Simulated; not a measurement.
**BP monolayer: modes against biaxial strain in the plane of the sheet**

Aim: how do the optical modes of BP monolayer shift and split under this strain?

Program: an electronic-structure code. Level of theory: DFT LDA, scalar-relativistic, plane waves, PAW; PAW set soft_1. Results are calculated unless marked as measured.

This is a report of a sequence of runs, with most program output left out.

### 1. The starting structure

The cell holds 2 atoms: 1 B and 1 P. Cell: a = 3.210 Å, b = 3.210 Å, c = 23.800 Å, α = 90.0°, β = 90.0°, γ = 120.0°. Vacuum lies along c. The height across the vacuum is the one that the program set for its solve, not the one typed.

### 2. Relaxation

The cell and atoms are relaxed, since residual forces and stress would shift the frequencies. The program lengthens the typed cell of 20.0 Å along the normal to 23.8 Å, as its cut-off of the electrostatics needs, and moves no atom.

The input, input.yaml:

```yaml
crystal:
  lattice:
    - [3.21, 0.0, 0.0]
    - [-1.605, 2.77994, 0.0]
    - [0.0, 0.0, 20.0]
  atoms:
    - { symbol: B, position: [0.333333, 0.666667, 0.5] }
    - { symbol: P, position: [0.666667, 0.333333, 0.5] }
  periodic: [true, true, false]
kpoints:
  mp_grid: { grid: [12, 12, 1] }
hamiltonian:
  xc: lda
  pseudopotentials: { kind: paw, paw: { folder: soft_1 }, xc_functional: pbe }
scf:
  occupations: { method: gaussian, width: 0.02 }
output:
  forces: true
  stress: true
  eigenvalues: true
  write_density: true
  write_potential: true
  elf: true
  volumetric_format: npy
relax:
  adjacent_minimum: "off"
  f_tol: 0.005
  max_steps: 80
  cell: { stress_2d_tol: 0.02 }
```

The run is started by

```bash
$ dft run input.yaml --threads 4 --pin off --max-ram 16384MiB --backend cpu --events-out ev --progress --plain --runs-dir out
```

It took 7 s on 4 threads of Arm Neoverse V1, shared host; peak memory 0.44 GiB; 26 s of CPU time.

Step by step:

| step | energy less that of the first step (eV) | largest force component (eV/Å) | volume (Å³) |
| --- | --- | --- | --- |
| 1 | 0.0000 | 0.0000 | 212.38 |
| 2 | -0.0072 | 0.0000 | 210.46 |
| 3 | -0.0101 | 0.0000 | 208.23 |
| 4 | -0.0101 | 0.0000 | 208.32 |
| 5* | -0.0098 | 0.0000 | 208.32 |

Relaxation steps marked * repeat the geometry before them on a plane-wave basis chosen anew for their cell, so energy and pressure can jump there.

The run keeps the 12 symmetry operations that it works with, so distortions that break them were not tested.

| cell as run | before | after | change |
| --- | --- | --- | --- |
| a (Å) | 3.210 | 3.179 | -1.0 % |
| b (Å) | 3.210 | 3.179 | -1.0 % |

The relaxed structure:

```
B P
1.0
     3.17919    0.00000    0.00000
    -1.58959    2.75326    0.00000
     0.00000    0.00000   23.80000
B P
1 1
Cartesian
  0.0000 1.8355 10.0000
  1.5896 0.9178 10.0000
```

Numbers from this step:

```
gap on the k-mesh : 0.8042 eV
area per atom     : 4.377 Å²
```

ELF in the ab plane at fractional z = 0.420, with atoms of B and P within 0.2 Å of it. It is the smooth field of the valence electrons, not physical close to the nuclei.

Ten even steps from '0' (0.00) to '9' (0.95):
```
0024689999864200
1235688888653210
2455554455554222
5665310135665434
8885100158886556
9984000489986568
9984114999974479
9985358999831389
9985589998300389
9865689983000389
8655688730000378
5434566410001466
2222455433334554
1012356788876532
0002468999986420
0012589999985210
```
Columns run along a (3.2 Å), rows up along b (3.2 Å). Atoms in or near the plane, at fractional coordinates: B at (0.33, 0.67), P at (0.67, 0.33).

Valence density in the ab plane at fractional z = 0.420, with atoms of B and P within 0.2 Å of it. It is the smooth field of the valence electrons, not physical close to the nuclei.

Ten even steps from '_' (0.1 e/Å³) to '@' (1.1 e/Å³):
```
______..--++##@@@@##++--..______
____..::==**%%@@%%**==::..______
....::==++##%%%%##++==::....____
::--==++****++****++==--::::..::
==++**##**----**##**++==--------
**##%%%%++--++%%%%##****++==++**
@@@@@@%%****%%@@@@@@%%##++++**%%
@@@@%%##**##%%@@@@@@%%++==++%%@@
@@##**++++**##@@@@%%++::::++%%@@
**++======++**%%%%++..__..++%%%%
==--::::--==**##++::____::++****
::......::--++++==::..::==++++--
..____..::--==++++++++++++==--::
________..--++**%%%%%%**++--..__
________::--**%%@@@@%%**--::____
______..::==**@@@@@@**==::..____
```
Columns run along a (3.2 Å), rows up along b (3.2 Å). Atoms in or near the plane, at fractional coordinates: B at (0.33, 0.67), P at (0.67, 0.33).

Electrostatic potential energy in the ab plane at fractional z = 0.420, with atoms of B and P within 0.2 Å of it. With pseudopotentials it is smooth inside the atoms' cores, unlike the true potential.

Values in eV, 16 rows by 16 columns:
```
 -3  -3  -4  -5  -8 -10 -14 -17 -17 -14 -11  -8  -5  -4  -3  -3
 -3  -4  -5  -7 -11 -19 -28 -31 -28 -19 -11  -7  -5  -4  -3  -3
 -5  -5  -7 -11 -24 -39 -45 -45 -39 -24 -11  -7  -5  -5  -5  -5
 -7  -8 -11 -24 -42 -49 -49 -49 -42 -24 -11  -8  -7  -7  -7  -7
-10 -10 -19 -39 -49 -46 -46 -49 -39 -19 -11 -10 -11 -12 -12 -11
-13 -14 -28 -45 -49 -46 -49 -45 -28 -14 -13 -17 -23 -25 -23 -17
-16 -17 -31 -45 -49 -49 -45 -31 -17 -16 -25 -37 -43 -43 -37 -25
-18 -17 -28 -39 -42 -39 -28 -17 -18 -31 -46 -53 -55 -53 -46 -31
-16 -14 -19 -24 -24 -19 -14 -16 -31 -48 -55 -55 -55 -55 -48 -31
-13 -11 -11 -11 -11 -11 -13 -25 -46 -55 -55 -54 -55 -55 -46 -25
-10  -8  -7  -7  -8 -10 -17 -37 -53 -55 -54 -54 -55 -53 -37 -17
 -7  -5  -5  -5  -7 -11 -23 -43 -55 -55 -55 -55 -55 -43 -23 -11
 -5  -4  -4  -5  -7 -12 -25 -43 -53 -55 -55 -53 -43 -25 -12  -7
 -3  -3  -3  -5  -7 -12 -23 -37 -46 -48 -46 -37 -23 -12  -8  -5
 -3  -3  -3  -5  -7 -11 -17 -25 -31 -31 -25 -17 -11  -7  -5  -3
 -3  -3  -3  -5  -7 -10 -13 -16 -18 -16 -13 -10  -7  -5  -3  -3
```
Columns run along a (3.2 Å; values clipped at the 3rd and 97th percentile), rows up along b (3.2 Å). Atoms in or near the plane, at fractional coordinates: B at (0.33, 0.67), P at (0.67, 0.33).

### 3. Tight relaxation

Phonons need small forces and stress, so the relaxation is finished with tight tolerances on 12×12×1 k points.

input.yaml, the sections that differ from step 2:

```yaml
crystal:
  lattice:
    - [3.1791878035, 0.0, 0.0]
    - [-1.5895939017, 2.7532574012, 0.0]
    - [0.0, 0.0, 23.8]
  atoms:
    - { symbol: B, position: [0.3333333333, 0.6666666667, 0.4201680672] }
    - { symbol: P, position: [0.6666666667, 0.3333333333, 0.4201680672] }
  periodic: [true, true, false]
scf:
  occupations: { method: fixed }
relax:
  adjacent_minimum: "off"
  f_tol: 0.001
  max_steps: 60
  cell: { stress_2d_tol: 0.002 }
# kpoints, hamiltonian, output: as in step 2
```

It took 5.2 s on 4 threads; peak memory 0.43 GiB; 19 s of CPU time.

Little changed from the start: no atom moved by 0.005 Å and no cell edge by 0.1 %.

This step gave:

* gap on the k-mesh: 0.8041 eV
* area per atom: 4.376 Å²

ELF in the ab plane at fractional z = 0.420, with atoms of B and P within 0.2 Å of it. It is the smooth field of the valence electrons, not physical close to the nuclei.

Ten even steps from '0' (0.00) to '9' (0.95):
```
0024689999864200
1235688888653210
2455554455554222
5665310135665434
8885100158886556
9984000489986568
9984114999974479
9985358999831389
9985589998300389
9865689983000389
8655688730000378
5434566410001466
2222455433334554
1012356788876532
0002468999986420
0012589999985210
```
Columns run along a (3.2 Å), rows up along b (3.2 Å). Atoms in or near the plane, at fractional coordinates: B at (0.33, 0.67), P at (0.67, 0.33).

Electrostatic potential energy in the ab plane at fractional z = 0.420, with atoms of B and P within 0.2 Å of it. With pseudopotentials it is smooth inside the atoms' cores, unlike the true potential.

Ten even steps from '0' (-55 eV) to '9' (-3 eV):
```
9999987777899999
9999875457899999
9998631136899999
9986211126899999
8873111137888888
8751111157876567
7741111477532235
7753235774100014
7776677741000014
8888888510000015
8999987300000037
9999986200000268
9999985200002589
9999986311136899
9999987544578999
9999988777889999
```
Columns run along a (3.2 Å; values clipped at the 3rd and 97th percentile), rows up along b (3.2 Å). Atoms in or near the plane, at fractional coordinates: B at (0.33, 0.67), P at (0.67, 0.33).

Valence density in the ab plane at fractional z = 0.420, with atoms of B and P within 0.2 Å of it. It is the smooth field of the valence electrons, not physical close to the nuclei.

Ten even steps from '_' (0.1 e/Å³) to '@' (1.1 e/Å³):
```
______..--++##@@@@##++--..______
____..::==**%%@@%%**==::..______
....::==++##%%%%##++==::....____
::--==++****++****++==--::::..::
==++**##**----**##**++==--------
**##%%%%++--++%%%%##****++==++**
@@@@@@%%****%%@@@@@@%%##++++##%%
@@@@%%##**##%%@@@@@@%%++==++%%@@
@@##**++++**##@@@@%%++::::++%%@@
**++======++**%%%%++..__..++%%%%
==--::::--==**##++::____::++****
::......::--++++==::..::==++++--
..____..::--==++++++++++++==--::
________..--++##%%%%%%**++--..__
________::--**%%@@@@%%**--::____
______..::==**@@@@@@**==::..____
```
Columns run along a (3.2 Å), rows up along b (3.2 Å). Atoms in or near the plane, at fractional coordinates: B at (0.33, 0.67), P at (0.67, 0.33).

The forces vanish by symmetry, within the tolerances set.

### 4. Zone-centre response at rest

The force constants come from the linear response of the density to a displacement.

The modes at rest are the reference of the series.

input.yaml, the sections that differ from step 3:

```yaml
crystal:
  lattice:
    - [3.1790750675, 0.0, 0.0]
    - [-1.5895375337, 2.753159769, 0.0]
    - [0.0, 0.0, 23.8]
  atoms:
    - { symbol: B, position: [0.3333333333, 0.6666666667, 0.4201680672] }
    - { symbol: P, position: [0.6666666667, 0.3333333333, 0.4201680672] }
  periodic: [true, true, false]
output:
  eigenvalues: true
phonons:
  method: dfpt
# kpoints, hamiltonian, scf: as in step 3
# relax: removed
```

The job ended after 8.8 s (4 threads; peak memory 0.55 GiB).

Numbers from this step:

```
sum-rule residual before enforcement                    : 1.40e-4 eV/Å²
point group                                             : -6m2
highest optical mode at the zone centre (no LO-TO term) : 981.0 cm⁻¹
lowest optical zone-centre mode                         : 317.1 cm⁻¹
```

Without the LO-TO term. Patterns of degenerate modes are one choice out of their space. Modes at Γ, with each element's share of the kinetic energy:

| mode | frequency (cm⁻¹) | symmetry | B % | P % |
| --- | --- | --- | --- | --- |
| 1 | 0.0 | acoustic | 26 | 74 |
| 2 | 0.0 | acoustic | 26 | 74 |
| 3 | 0.0 | acoustic | 26 | 74 |
| 4 | 317.1 | A2'' | 74 | 26 |
| 5 | 981.0 | E' | 74 | 26 |
| 6 | 981.0 | E' | 74 | 26 |

Displacements in mode 4 (317.1 cm⁻¹), the largest set to 1:
```
B1   0.00  0.00  1.00
P2   0.00  0.00 -0.35
```

Displacements in mode 5 (981.0 cm⁻¹), the largest set to 1:
```
B1   0.00  1.00  0.00
P2   0.00 -0.35  0.00
```

Before it was imposed, the acoustic sum rule was missed by 1.4e-4 eV/Å². Small misses are needed for a sound result but don't prove that mesh and cutoff are converged. The lowest optical mode is real, 317 cm⁻¹.

### 5. Ground state of a member: biaxial strain of +5 % in the plane of the sheet

The cell takes a biaxial strain of +5 % in the plane of the sheet. The cell is held, and symmetry fixes the atoms.

input.yaml, the sections that differ from step 4:

```yaml
crystal:
  lattice:
    - [3.3380288208, 0.0, 0.0]
    - [-1.6690144104, 2.8908177574, 0.0]
    - [0.0, 0.0, 23.8]
  atoms:
    - { symbol: B, position: [0.3333333333, 0.6666666667, 0.4201680672] }
    - { symbol: P, position: [0.6666666667, 0.3333333333, 0.4201680672] }
  periodic: [true, true, false]
scf:
  occupations: { method: gaussian, width: 0.02 }
output:
  forces: true
  stress: true
  eigenvalues: true
# kpoints, hamiltonian: as in step 4
# phonons: removed
```

It took 1.2 s on 4 threads; peak memory 0.42 GiB; 4.2 s of CPU time.

This step gave:

```
gap on the k-mesh : 0.9365 eV
area per atom     : 4.825 Å²
```

The forces vanish by symmetry.

### 6. Zone-centre modes of the member: biaxial strain of +5 % in the plane of the sheet

The zone-centre modes follow for biaxial strain of +5 % in the plane of the sheet.

input.yaml: that of step 5 with these lines changed.

```diff
@@ -15,6 +15,6 @@
 scf:
-  occupations: { method: gaussian, width: 0.02 }
+  occupations: { method: fixed }
 output:
-  forces: true
-  stress: true
   eigenvalues: true
+phonons:
+  method: dfpt
```

The job ended after 8.1 s (4 threads; peak memory 0.56 GiB; 30 s of CPU time).

This step gave:

| Item | Value |
| --- | --- |
| gap on the k-mesh | 0.9364 eV |
| sum-rule residual before enforcement | 1.07e-4 eV/Å² |
| highest optical mode at the zone centre (no LO-TO term) | 809.4 cm⁻¹ |
| lowest optical zone-centre mode | 343.6 cm⁻¹ |

Without the LO-TO term. Patterns of degenerate modes are one choice out of their space. The modes at Γ (shares of kinetic energy by element, %):

| mode | frequency (cm⁻¹) | symmetry | B % | P % |
| --- | --- | --- | --- | --- |
| 1 | 0.0 | acoustic | 26 | 74 |
| 2 | 0.0 | acoustic | 26 | 74 |
| 3 | 0.0 | acoustic | 26 | 74 |
| 4 | 343.6 | A2'' | 74 | 26 |
| 5 | 809.4 | E' | 74 | 26 |
| 6 | 809.4 | E' | 74 | 26 |

Displacements in mode 4 (343.6 cm⁻¹), the largest set to 1:
```
B1   0.00  0.00  1.00
P2   0.00  0.00 -0.35
```

Displacements in mode 5 (809.4 cm⁻¹), the largest set to 1:
```
B1   0.00  1.00  0.00
P2   0.00 -0.35  0.00
```

The lowest optical mode is real, 344 cm⁻¹, and the highest lies at 809.4 cm⁻¹.

Between step 4 and this run (strain 5 %) the value for the highest optical mode at the zone centre (no LO-TO term) moves from 981 cm⁻¹ to 809 cm⁻¹ (-17 %).

### 7. Ground state of a member: biaxial strain of -3 % in the plane of the sheet

The cell takes a biaxial strain of -3 % in the plane of the sheet. The cell is held, and symmetry fixes the atoms.

input.yaml, the sections that differ from step 6:

```yaml
crystal:
  lattice:
    - [3.0837028154, 0.0, 0.0]
    - [-1.5418514077, 2.6705649759, 0.0]
    - [0.0, 0.0, 23.8]
  atoms:
    - { symbol: B, position: [0.3333333333, 0.6666666667, 0.4201680672] }
    - { symbol: P, position: [0.6666666667, 0.3333333333, 0.4201680672] }
  periodic: [true, true, false]
scf:
  occupations: { method: gaussian, width: 0.02 }
output:
  forces: true
  stress: true
  eigenvalues: true
# kpoints, hamiltonian: as in step 6
# phonons: removed
```

The job ended after 1.2 s (4 threads; peak memory 0.4 GiB; 4.3 s of CPU time).

Numbers from this step:

```
gap on the k-mesh : 0.6900 eV
area per atom     : 4.118 Å²
```

The forces vanish by symmetry.

### 8. Zone-centre modes of the member: biaxial strain of -3 % in the plane of the sheet

The zone-centre modes follow for biaxial strain of -3 % in the plane of the sheet.

input.yaml: that of step 7 with these lines changed.

```diff
@@ -15,6 +15,6 @@
 scf:
-  occupations: { method: gaussian, width: 0.02 }
+  occupations: { method: fixed }
 output:
-  forces: true
-  stress: true
   eigenvalues: true
+phonons:
+  method: dfpt
```

Elapsed: 8.8 s, on 4 threads; peak memory 0.54 GiB; 33 s of CPU time.

Numbers from this step:

* gap on the k-mesh: 0.6899 eV
* sum-rule residual before enforcement: 6.12e-5 eV/Å²
* highest optical mode at the zone centre (no LO-TO term): 1095 cm⁻¹
* lowest optical zone-centre mode: 273.2 cm⁻¹

Without the LO-TO term. Patterns of degenerate modes are one choice out of their space. The modes at Γ (shares of kinetic energy by element, %):

| mode | frequency (cm⁻¹) | symmetry | B % | P % |
| --- | --- | --- | --- | --- |
| 1 | 0.0 | acoustic | 26 | 74 |
| 2 | 0.0 | acoustic | 26 | 74 |
| 3 | 0.0 | acoustic | 26 | 74 |
| 4 | 273.2 | A2'' | 74 | 26 |
| 5 | 1095.0 | E' | 74 | 26 |
| 6 | 1095.0 | E' | 74 | 26 |

Displacements in mode 4 (273.2 cm⁻¹), the largest set to 1:
```
B1   0.00  0.00  1.00
P2   0.00  0.00 -0.35
```

Displacements in mode 5 (1095.0 cm⁻¹), the largest set to 1:
```
B1   0.00  1.00  0.00
P2   0.00 -0.35  0.00
```

The lowest optical mode is real, 273 cm⁻¹, and the highest lies at 1095.0 cm⁻¹.

Between step 4 and this run (strain -3 %) the value for the highest optical mode at the zone centre (no LO-TO term) moves from 981 cm⁻¹ to 1095 cm⁻¹ (+12 %).

### 9. All members side by side

The members are set side by side, also those not shown above.

Energies are extrapolated to zero smearing, and E0 is that at rest; the cell is clamped and the atoms are relaxed. State of the crystal along the series:

| strain (%) | E - E0 (meV/atom) | gap on mesh (eV) |
| --- | --- | --- |
| -3 | 52.07 | 0.69 |
| -2 | 22.52 | 0.7313 |
| -1 | 5.479 | 0.7694 |
| 0 | 0 | 0.8041 |
| 1 | 5.189 | 0.8359 |
| 2 | 20.21 | 0.865 |
| 3 | 44.26 | 0.8913 |
| 4 | 76.61 | 0.9151 |
| 5 | 116.5 | 0.9365 |

Optical modes are counted from below at rest and tracked from member to member by their patterns, and modes that stay within 0.3 cm⁻¹ of each other stand once; labels, where given, are those at rest; the cell is clamped and the atoms are relaxed. Optical modes along the series:

| strain (%) | optical mode 1 A2'' (cm⁻¹) | optical mode 2 E' (cm⁻¹) |
| --- | --- | --- |
| -3 | 273.2 | 1095 |
| -2 | 291.3 | 1056 |
| -1 | 305.7 | 1018 |
| 0 | 317.1 | 981 |
| 1 | 326.1 | 944.9 |
| 2 | 333 | 909.7 |
| 3 | 338.1 | 875.4 |
| 4 | 341.6 | 842 |
| 5 | 343.6 | 809.4 |

Value and slope at zero strain of a cubic (a lower polynomial where under five rows exist) through the rows within 2 % of rest. Slopes at rest:

| mode | frequency (cm⁻¹) | shift per percent of strain (cm⁻¹) |
| --- | --- | --- |
| optical mode 1 A2'' | 317.1 | 10.17 |
| optical mode 2 E' | 981 | -36.57 |

### 10. Results

| Quantity | Value |
| --- | --- |
| members | 9 |
| highest optical mode at the zone centre (no LO-TO term), at rest | 981.0 cm⁻¹ |
| optical mode 1 A2'', shift per percent | 10.17 cm⁻¹ |
| optical mode 2 E', shift per percent | -36.57 cm⁻¹ |

What this shows: Within 2 % of rest optical mode 1 A2'' bends away from a straight line, so a single slope holds only near rest. The fastest shift in the table of slopes is -36.6 cm⁻¹ for each percent (optical mode 2 E'). These are harmonic frequencies at zero temperature: anharmonic shifts, linewidths and thermal expansion are left out. The starting cell was built on a prototype and not taken from a measurement. The PAW files were made for PBE; the program adapts parts of them to the functional of the run, but their partial waves stay those of PBE, an approximation that was not tested in this session. Only the zone centre was solved, so an instability at another wavevector cannot show here. In a sheet the LO-TO splitting vanishes at the zone centre, so no such term is missing here.

[Logs are printed without paths, hosts, clocks, repeated set-up lines and the standing remarks that a program may print on its own settings, such as how far it seeks lower states.]

[Hosts, paths, dates, database ids (printed as entryN), source tags and the programs' standing remarks are cut or masked in the printed files.]
